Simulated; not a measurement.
# BiSb (model cell, started as wurtzite): phonon inputs changed, part 2 of 2

Wanted: the effect of changed and faulty phonon settings on BiSb (model cell, started as wurtzite).

DFT PBEsol, scalar-relativistic, plane waves, PAW.

So far. Step 2 (Linear response at the zone centre): Before it was imposed, the acoustic sum rule was missed by 7.3e-5 eV/Å². Small misses are needed for a sound result but don't prove that mesh and cutoff are converged. The lowest optical mode is imaginary, 10.4i cm⁻¹, so the energy falls along it. Step 3 (The dispersion): Symmetry leaves 2 wavevectors to solve. The lowest mode among them, the acoustic zeros apart, lies at Γ and is imaginary, 10.4i cm⁻¹, so the energy falls along it.

The structure was built from a prototype and need not be the compound's stable phase.

## (4) Test: the unrelaxed cell

The change under test: the unrelaxed cell. Away from rest the second derivatives are not those of a minimum. Against the base run the input also has a cap on SCF iterations.

The input, input.yaml:

```yaml
crystal:
  lattice:
    - [4.75854, 0.0, 0.0]
    - [-2.37927, 4.12102, 0.0]
    - [0.0, 0.0, 7.7707]
  atoms:
    - { symbol: Sb, position: [0.333333, 0.666667, 0.0] }
    - { symbol: Sb, position: [0.666667, 0.333333, 0.5] }
    - { symbol: Bi, position: [0.333333, 0.666667, 0.375] }
    - { symbol: Bi, position: [0.666667, 0.333333, 0.875] }
kpoints:
  mp_grid: { grid: [10, 10, 6] }
hamiltonian:
  xc: pbesol
scf:
  occupations: { method: methfessel_paxton, width: 0.15 }
  max_iter: 100
output:
  eigenvalues: true
phonons:
  method: dfpt
  qmesh: [2, 2, 1]
  temperatures: { t_max: 1000, t_step: 50 }
  qpath:
    path:
      - [[0.0, 0.0, 0.0], [0.5, 0.0, 0.0], [0.33333333, 0.33333333, 0.0], [0.0, 0.0, 0.0], [0.0, 0.0, 0.5], [0.5, 0.0, 0.5], [0.33333333, 0.33333333, 0.5], [0.0, 0.0, 0.5]]
      - [[0.5, 0.0, 0.5], [0.5, 0.0, 0.0]]
      - [[0.33333333, 0.33333333, 0.5], [0.33333333, 0.33333333, 0.0]]
    npoints: 10
```

The run is started by

```bash
dft run input.yaml --threads 4 --pin off --max-ram 7168MiB --backend cpu --events-out ev --progress --plain --runs-dir out
```

Numbers of over 12 decimals in the logs are rounded to 6 here.

Output:

```text
Warning: the atoms were moved onto the symmetric positions of the space group found under crystal.symmetry.tolerance 1.0e-5 (fractional; no operation is sought that the atoms, as they stand in a round, miss by more than twice it, and no atom is moved by as much as it), and the run uses the moved positions. Before a round's move an operation carried an atom to 4.76e-6 Å from where it should land, the largest such dist [...]
Engine: dft, aarch64-unknown-linux-gnu
Pseudopotentials: kind: paw
Pseudopotential: Sb, paw, valence charge 15, recommended cutoff 420 eV (normal), Sb.paw
Pseudopotential: Bi, paw, valence charge 15, recommended cutoff 420 eV (normal), Bi.paw
Functional definition: PBEsol
  exchange = pbesol_x
  correlation = pbesol_c
Crystal: 4 atoms, lattice volume = 152.384 Å³
Basis set: ecut = 420 eV, 2947 PW (Γ), exchange–correlation on 64×64×108 points (8 copies of the dense FFT grid, shifted against one another)
Bands: 36, of which v1, the nominal top of the filled ones, is band 30 counted from 1 (29 counted from 0)
Symmetry: 12 space group operations
k-points: 56 of 600 (time reversal used)
Non-local potential: Sb, projectors of the file, l = 0: 2, l = 1: 2, l = 2: 2, l = 3: 2
Non-local potential: Bi, projectors of the file, l = 0: 2, l = 1: 2, l = 2: 2, l = 3: 2
PAW form: soft (Blöchl's): semilocal exchange-correlation on the pseudo side does not see the compensation charge
PAW frozen core: Sb, regenerated for the run's functional, and the local potential with it (the file was generated under x = pbe(κ = 0.804, μ = 0.219515), c = pbe(β = 0.066725))
PAW frozen core: Bi, regenerated for the run's functional, and the local potential with it (the file was generated under x = pbe(κ = 0.804, μ = 0.219515), c = pbe(β = 0.066725))
PAW one-centre angular grid: Sb, 590 points (default); XC on 64 Gauss nodes
PAW one-centre angular grid: Bi, 590 points (default); XC on 64 Gauss nodes
Initial density: superposition of atomic densities (neutral atoms: chi_scale 0, normalization atom), corrected by the library's trained network
Initial wavefunctions: pseudopotential atomic-orbital guess
Functional: x = pbesol(κ = 0.804, μ = 0.123457), c = pbesol(β = 0.046)
SCF iter   1: F=—  HF=-37298.927696 eV  |F-HF|=—  |Δ(HF+E_count)|=         —  Δρ=2.23e-3  dr2=6.22e-3  ethr=1.77e-3  ⟨swp⟩=6.2  Hψ=8463  notcnv=0
preconditioner: auto → LDOS  [metal: Δε(μ)=0.089 eV  Ē_g=8.063 eV  σ=0.150 eV  W_gap=0.45  n_scr=34 (ndim 8)  ℏωp=13.5 eV  f_vac=0.081  D(μ)=0.80/eV (n_scr^D=2)  β→1.0]
SCF iter   2: F=—  HF=-37298.925406 eV  |F-HF|=—  |Δ(HF+E_count)|=   2.29e-3  S|Δr|=    0.00e0  Δρ=8.36e-4  dr2=2.07e-3  ethr=1.04e-5  ⟨swp⟩=2.0  Hψ=4160  notcnv=0
SCF iter   3: F=—  HF=-37298.924732 eV  |F-HF|=—  |Δ(HF+E_count)|=   6.74e-4  S|Δr|=    0.00e0  Δρ=2.86e-4  dr2=1.90e-4  ethr=3.45e-6  ⟨swp⟩=2.0  Hψ=3656  notcnv=0
SCF iter   4: F=—  HF=-37298.924671 eV  |F-HF|=—  |Δ(HF+E_count)|=   6.05e-5  S|Δr|=    0.00e0  Δρ=4.88e-5  dr2=4.75e-6  ethr=3.17e-7  ⟨swp⟩=2.0  Hψ=3658  notcnv=0
SCF iter   5: F=—  HF=-37298.924672 eV  |F-HF|=—  |Δ(HF+E_count)|=   7.42e-7  S|Δr|=    0.00e0  Δρ=1.09e-5  dr2=2.20e-7  ethr=7.92e-9  ⟨swp⟩=2.0  Hψ=3689  notcnv=0
SCF iter   6: F=—  HF=-37298.924672 eV  |F-HF|=—  |Δ(HF+E_count)|=   3.77e-8  S|Δr|=    0.00e0  Δρ=2.76e-6  dr2=1.40e-8  ethr=3.66e-10  ⟨swp⟩=2.0  Hψ=3657  notcnv=0
SCF iter   7: F=—  HF=-37298.924672 eV  |F-HF|=—  |Δ(HF+E_count)|=   1.01e-8  S|Δr|=    0.00e0  Δρ=8.35e-7  dr2=1.51e-9  ethr=2.34e-11  ⟨swp⟩=2.0  Hψ=3670  notcnv=0
SCF iter   8: F=—  HF=-37298.924672 eV  |F-HF|=—  |Δ(HF+E_count)|=    0.00e0  S|Δr|=    0.00e0  Δρ=1.83e-7  dr2=6.88e-11  ethr=2.51e-12  ⟨swp⟩=2.3  Hψ=3815  notcnv=0
SCF iter   9: F=-37298.924672 eV  HF=-37298.924672 eV  |F-HF|=1.46e-11  |Δ(HF+E_count)|=  5.82e-11  S|Δr|=    0.00e0  Δρ=6.38e-8  dr2=7.91e-12  ethr=1.00e-12  ⟨swp⟩=9.5  Hψ=10646  notcnv=0
SCF 1 converged in 9 iterations: F = -37298.924672 eV  dr2 = 7.91e-12
[...]
phonons: the bands overlap, so this run is a metal and interpolates without the dipole-dipole term. If the crystal is really an insulator or semiconductor, its LO-TO splitting is missing
NSCF: frozen V_eff on 56 k-points
WARN: eigensolver did not converge in 4 slots of this pass, the one above among them; of largest residual over every band (k=21): 1 band(s) unlocked (lowest unlocked band 35, counted from 0; max residual 2.01e-5 eV among the unlocked bands, 2.01e-5 eV over every band); of lowest unlocked band (k=5): band 35
NSCF: frozen V_eff on 172 k-points
DFPT response loops at q = (0, 0, 0) (fractional): preconditioner auto → Kerker (q_TF=auto, 2.336 Å⁻¹) (partly filled bands, converged f_vac=0.086); β = 1.00, the filter's whole step (`scf.mixing.beta` (0.50) is not read by the response loops under this deck's `scf.mixing.preconditioner`; to damp them name `kerker` or `kerker_dos`, under which they read `scf.mixing.beta`, and type it under 1.00, their step now; both keys bind the ground state too); Broyden in place of MSR1
NSCF: frozen V_eff on 344 k-points
DFPT response loops at q = (0, -0.5, 0) (fractional): mixed as the last ones told, above
```

The job ended after 2.8 min (4 threads of Arm Neoverse V2, shared host; peak memory 2.6 GiB).

The run was cut off at the time limit after its SCF cycle had converged; no result of it is taken.

The program's message: “Warning: the atoms were moved onto the symmetric positions of the space group found under crystal.symmetry.tolerance 1.0e-5 (fractional; no operation is sought that the atoms, as they stand in a round …”

The fault put into the input: phonons at the unrelaxed input cell.

## (5) Test: a typed displacement of 0.002 Å

The change under test: a typed displacement of 0.002 Å. A short step drowns in force noise and a long one picks up anharmonic terms. Against the base run the input also has finite displacements, to which this key belongs, in place of linear response, in the unit cell.

The input, input.yaml:

```yaml
crystal:
  lattice:
    - [5.2973098133, 0.0, 0.0]
    - [-2.6486549066, 4.58760487, 0.0]
    - [0.0, 0.0, 6.6017445695]
  atoms:
    - { symbol: Sb, position: [0.3333333333, 0.6666666667, -0.0368223212] }
    - { symbol: Sb, position: [0.6666666667, 0.3333333333, 0.4631776788] }
    - { symbol: Bi, position: [0.3333333333, 0.6666666667, 0.4118223212] }
    - { symbol: Bi, position: [0.6666666667, 0.3333333333, 0.9118223212] }
kpoints:
  mp_grid: { grid: [10, 10, 6] }
hamiltonian:
  xc: pbesol
scf:
  occupations: { method: methfessel_paxton, width: 0.15 }
output:
  eigenvalues: true
phonons:
  method: fd
  supercell: [1, 1, 1]
  amplitude: 0.002
```

Output:

```text
Engine: dft, aarch64-unknown-linux-gnu
Pseudopotentials: kind: paw
Pseudopotential: Sb, paw, valence charge 15, recommended cutoff 420 eV (normal), Sb.paw
Pseudopotential: Bi, paw, valence charge 15, recommended cutoff 420 eV (normal), Bi.paw
Functional definition: PBEsol
  exchange = pbesol_x
  correlation = pbesol_c
Crystal: 4 atoms, lattice volume = 160.435 Å³
Basis set: ecut = 420 eV, 3089 PW (Γ), exchange–correlation on 72×72×90 points (8 copies of the dense FFT grid, shifted against one another)
Bands: 36, of which v1, the nominal top of the filled ones, is band 30 counted from 1 (29 counted from 0)
Symmetry: 12 space group operations
k-points: 56 of 600 (time reversal used)
Non-local potential: Sb, projectors of the file, l = 0: 2, l = 1: 2, l = 2: 2, l = 3: 2
Non-local potential: Bi, projectors of the file, l = 0: 2, l = 1: 2, l = 2: 2, l = 3: 2
PAW form: soft (Blöchl's): semilocal exchange-correlation on the pseudo side does not see the compensation charge
PAW frozen core: Sb, regenerated for the run's functional, and the local potential with it (the file was generated under x = pbe(κ = 0.804, μ = 0.219515), c = pbe(β = 0.066725))
PAW frozen core: Bi, regenerated for the run's functional, and the local potential with it (the file was generated under x = pbe(κ = 0.804, μ = 0.219515), c = pbe(β = 0.066725))
PAW one-centre angular grid: Sb, 590 points (default); XC on 64 Gauss nodes
PAW one-centre angular grid: Bi, 590 points (default); XC on 64 Gauss nodes
Initial density: superposition of atomic densities (neutral atoms: chi_scale 0, normalization atom), corrected by the library's trained network
Initial wavefunctions: pseudopotential atomic-orbital guess
Functional: x = pbesol(κ = 0.804, μ = 0.123457), c = pbesol(β = 0.046)
SCF iter   1: F=—  HF=-37299.527356 eV  |F-HF|=—  |Δ(HF+E_count)|=         —  Δρ=2.17e-3  dr2=5.54e-3  ethr=1.77e-3  ⟨swp⟩=6.4  Hψ=8391  notcnv=0
preconditioner: auto → LDOS  [insulator: Δε(μ)=0.097 eV  Ē_g=7.736 eV  σ=0.150 eV  W_gap=0.50  n_scr=22 (ndim 8)  ℏωp=13.1 eV  f_vac=0.128  D(μ)=1.21/eV (n_scr^D=2)  ε∞_Penn≈3.9  β→1.0]
SCF iter   2: F=—  HF=-37299.524957 eV  |F-HF|=—  |Δ(HF+E_count)|=   2.40e-3  S|Δr|=    0.00e0  Δρ=6.09e-4  dr2=7.39e-4  ethr=9.23e-6  ⟨swp⟩=2.0  Hψ=4159  notcnv=0
SCF iter   3: F=—  HF=-37299.524704 eV  |F-HF|=—  |Δ(HF+E_count)|=   2.53e-4  S|Δr|=    0.00e0  Δρ=2.90e-4  dr2=1.53e-4  ethr=1.23e-6  ⟨swp⟩=2.0  Hψ=3672  notcnv=0
SCF iter   4: F=—  HF=-37299.524652 eV  |F-HF|=—  |Δ(HF+E_count)|=   5.21e-5  S|Δr|=    0.00e0  Δρ=6.13e-5  dr2=5.40e-6  ethr=2.56e-7  ⟨swp⟩=2.0  Hψ=3104  notcnv=0
SCF iter   5: F=—  HF=-37299.524656 eV  |F-HF|=—  |Δ(HF+E_count)|=   4.45e-6  S|Δr|=    0.00e0  Δρ=1.95e-5  dr2=8.17e-7  ethr=9.00e-9  ⟨swp⟩=2.0  Hψ=3688  notcnv=0
SCF iter   6: F=—  HF=-37299.524656 eV  |F-HF|=—  |Δ(HF+E_count)|=   1.61e-7  S|Δr|=    0.00e0  Δρ=6.13e-6  dr2=6.09e-8  ethr=1.36e-9  ⟨swp⟩=2.0  Hψ=3666  notcnv=0
SCF iter   7: F=—  HF=-37299.524656 eV  |F-HF|=—  |Δ(HF+E_count)|=   1.07e-8  S|Δr|=    0.00e0  Δρ=1.86e-6  dr2=7.35e-9  ethr=1.01e-10  ⟨swp⟩=2.0  Hψ=3678  notcnv=0
SCF iter   8: F=—  HF=-37299.524656 eV  |F-HF|=—  |Δ(HF+E_count)|=   1.80e-9  S|Δr|=    0.00e0  Δρ=3.59e-7  dr2=1.77e-10  ethr=1.22e-11  ⟨swp⟩=2.0  Hψ=3665  notcnv=0
SCF iter   9: F=-37299.524656 eV  HF=-37299.524656 eV  |F-HF|=1.46e-11  |Δ(HF+E_count)|=  2.33e-10  S|Δr|=    0.00e0  Δρ=5.62e-8  dr2=4.67e-12  ethr=1.00e-12  ⟨swp⟩=8.2  Hψ=8786  notcnv=0
SCF 1 converged in 9 iterations: F = -37299.524656 eV  dr2 = 4.67e-12
[...]
Symmetry: 2 space group operations
k-points: 172 of 600 (time reversal used)
[...]
SCF 2 converged in 7 iterations: F = -37299.524648 eV  dr2 = 1.69e-12
[...]
SCF 3 converged in 4 iterations: F = -37299.524648 eV  dr2 = 5.88e-13
[...]
```

Elapsed: 61 s, on 4 threads; peak memory 1 GiB.

The run was cut off at the time limit after its SCF cycle had converged; no result of it is taken.

The program's message: “Warning: RAYON”

## (6) Test: Methfessel-Paxton smearing 0.05 eV

The change under test: Methfessel-Paxton smearing 0.05 eV. Smearing changes how the states near the Fermi level or the gap screen a displacement.

input.yaml, the sections that differ from step 5:

```yaml
scf:
  occupations: { method: methfessel_paxton, width: 0.05 }
phonons:
  method: dfpt
  qmesh: [2, 2, 1]
  temperatures: { t_max: 1000, t_step: 50 }
  qpath:
    path:
      - [[0.0, 0.0, 0.0], [0.5, 0.0, 0.0], [0.33333333, 0.33333333, 0.0], [0.0, 0.0, 0.0], [0.0, 0.0, 0.5], [0.5, 0.0, 0.5], [0.33333333, 0.33333333, 0.5], [0.0, 0.0, 0.5]]
      - [[0.5, 0.0, 0.5], [0.5, 0.0, 0.0]]
      - [[0.33333333, 0.33333333, 0.5], [0.33333333, 0.33333333, 0.0]]
    npoints: 10
# crystal, kpoints, hamiltonian, output: as in step 5
```

Output:

```text
Engine: dft, aarch64-unknown-linux-gnu
Pseudopotentials: kind: paw
Pseudopotential: Sb, paw, valence charge 15, recommended cutoff 420 eV (normal), Sb.paw
Pseudopotential: Bi, paw, valence charge 15, recommended cutoff 420 eV (normal), Bi.paw
Functional definition: PBEsol
  exchange = pbesol_x
  correlation = pbesol_c
Crystal: 4 atoms, lattice volume = 160.435 Å³
Basis set: ecut = 420 eV, 3089 PW (Γ), exchange–correlation on 72×72×96 points (8 copies of the dense FFT grid, shifted against one another)
Bands: 36, of which v1, the nominal top of the filled ones, is band 30 counted from 1 (29 counted from 0)
Symmetry: 12 space group operations
k-points: 56 of 600 (time reversal used)
Non-local potential: Sb, projectors of the file, l = 0: 2, l = 1: 2, l = 2: 2, l = 3: 2
Non-local potential: Bi, projectors of the file, l = 0: 2, l = 1: 2, l = 2: 2, l = 3: 2
PAW form: soft (Blöchl's): semilocal exchange-correlation on the pseudo side does not see the compensation charge
PAW frozen core: Sb, regenerated for the run's functional, and the local potential with it (the file was generated under x = pbe(κ = 0.804, μ = 0.219515), c = pbe(β = 0.066725))
PAW frozen core: Bi, regenerated for the run's functional, and the local potential with it (the file was generated under x = pbe(κ = 0.804, μ = 0.219515), c = pbe(β = 0.066725))
PAW one-centre angular grid: Sb, 590 points (default); XC on 64 Gauss nodes
PAW one-centre angular grid: Bi, 590 points (default); XC on 64 Gauss nodes
Initial density: superposition of atomic densities (neutral atoms: chi_scale 0, normalization atom), corrected by the library's trained network
Initial wavefunctions: pseudopotential atomic-orbital guess
Functional: x = pbesol(κ = 0.804, μ = 0.123457), c = pbesol(β = 0.046)
SCF iter   1: F=—  HF=-37299.527814 eV  |F-HF|=—  |Δ(HF+E_count)|=         —  Δρ=2.17e-3  dr2=5.51e-3  ethr=1.77e-3  ⟨swp⟩=7.2  Hψ=8750  notcnv=0
preconditioner: auto → LDOS  [insulator: Δε(μ)=0.097 eV  Ē_g=7.736 eV  σ=0.050 eV  W_gap=0.59  n_scr=22 (ndim 8)  ℏωp=13.1 eV  f_vac=0.129  D(μ)=1.41/eV (n_scr^D=2)  ε∞_Penn≈3.9  β→1.0]
SCF iter   2: F=—  HF=-37299.525453 eV  |F-HF|=—  |Δ(HF+E_count)|=   2.36e-3  S|Δr|=    0.00e0  Δρ=6.09e-4  dr2=7.59e-4  ethr=9.19e-6  ⟨swp⟩=2.0  Hψ=4357  notcnv=0  defer=42
SCF iter   3: F=—  HF=-37299.525214 eV  |F-HF|=—  |Δ(HF+E_count)|=   2.39e-4  S|Δr|=    0.00e0  Δρ=3.09e-4  dr2=1.79e-4  ethr=1.26e-6  ⟨swp⟩=2.0  Hψ=3619  notcnv=0  defer=42
SCF iter   4: F=—  HF=-37299.525154 eV  |F-HF|=—  |Δ(HF+E_count)|=   6.04e-5  S|Δr|=    0.00e0  Δρ=7.13e-5  dr2=6.21e-6  ethr=2.98e-7  ⟨swp⟩=2.0  Hψ=3058  notcnv=0  defer=42
SCF iter   5: F=—  HF=-37299.525154 eV  |F-HF|=—  |Δ(HF+E_count)|=   4.71e-8  S|Δr|=    0.00e0  Δρ=1.90e-5  dr2=8.42e-7  ethr=1.04e-8  ⟨swp⟩=2.0  Hψ=3620  notcnv=0  defer=42
SCF iter   6: F=—  HF=-37299.525152 eV  |F-HF|=—  |Δ(HF+E_count)|=   2.62e-6  S|Δr|=    0.00e0  Δρ=6.13e-6  dr2=5.29e-8  ethr=1.40e-9  ⟨swp⟩=2.0  Hψ=3619  notcnv=0  defer=42
SCF iter   7: F=—  HF=-37299.525152 eV  |F-HF|=—  |Δ(HF+E_count)|=   8.33e-9  S|Δr|=    0.00e0  Δρ=1.65e-6  dr2=5.69e-9  ethr=8.82e-11  ⟨swp⟩=2.0  Hψ=3625  notcnv=0  defer=42
SCF iter   8: F=—  HF=-37299.525152 eV  |F-HF|=—  |Δ(HF+E_count)|=   1.48e-9  S|Δr|=    0.00e0  Δρ=3.71e-7  dr2=1.75e-10  ethr=9.49e-12  ⟨swp⟩=2.0  Hψ=3619  notcnv=0  defer=42
SCF iter   9: F=-37299.525152 eV  HF=-37299.525152 eV  |F-HF|=1.46e-11  |Δ(HF+E_count)|=  5.82e-11  S|Δr|=    0.00e0  Δρ=6.01e-8  dr2=5.12e-12  ethr=1.00e-12  ⟨swp⟩=9.6  Hψ=12086  notcnv=0
SCF 1 converged in 9 iterations: F = -37299.525152 eV  dr2 = 5.12e-12
[...]
phonons: the bands overlap, so this run is a metal and interpolates without the dipole-dipole term. If the crystal is really an insulator or semiconductor, its LO-TO splitting is missing
NSCF: frozen V_eff on 56 k-points
NSCF: frozen V_eff on 172 k-points
DFPT response loops at q = (0, 0, 0) (fractional): preconditioner auto → Kerker (q_TF=auto, 2.316 Å⁻¹) (partly filled bands, converged f_vac=0.137); β = 1.00, the filter's whole step (`scf.mixing.beta` (0.50) is not read by the response loops under this deck's `scf.mixing.preconditioner`; to damp them name `kerker` or `kerker_dos`, under which they read `scf.mixing.beta`, and type it under 1.00, their step now; both keys bind the ground state too); Broyden in place of MSR1
NSCF: frozen V_eff on 344 k-points
DFPT response loops at q = (0, -0.5, 0) (fractional): mixed as the last ones told, above
```

It took 2.8 min on 4 threads; peak memory 2.7 GiB.

The run was cut off at the time limit after its SCF cycle had converged; no result of it is taken.

The program's message: “Warning: RAYON”

## (7) Outcome

```
highest optical mode at the zone centre (no LO-TO term), base : 137 cm⁻¹
lowest optical zone-centre mode, base                         : -10.4 cm⁻¹
```

With the unrelaxed cell the run was stopped at its time limit after 169 s, which says nothing on the setting. With a typed displacement of 0.002 Å the run was stopped at its time limit after 61 s, which says nothing on the setting. With Methfessel-Paxton smearing 0.05 eV the run was stopped at its time limit after 169 s, which says nothing on the setting. The base run itself has imaginary modes: it ran to its end, but the structure is not a minimum. The q mesh is too sparse to interpolate, so only the solved wavevectors are given. With no gap, or one that is small against the smearing, the frequencies hang on the k mesh and the smearing, most of all near Kohn anomalies. Spin-orbit coupling is left out, which can matter for the heavy elements here. The starting cell was built on a prototype and not taken from a measurement, so the phase need not exist. These are harmonic frequencies at zero temperature: anharmonic shifts, linewidths and thermal expansion are left out.

[Logs are printed without paths, hosts, clocks, repeated set-up lines and the standing remarks that a program may print on its own settings, such as how far it seeks lower states.]

[Hosts, paths, dates, database ids (printed as entryN), source tags and the programs' standing remarks are cut or masked in the printed files.]
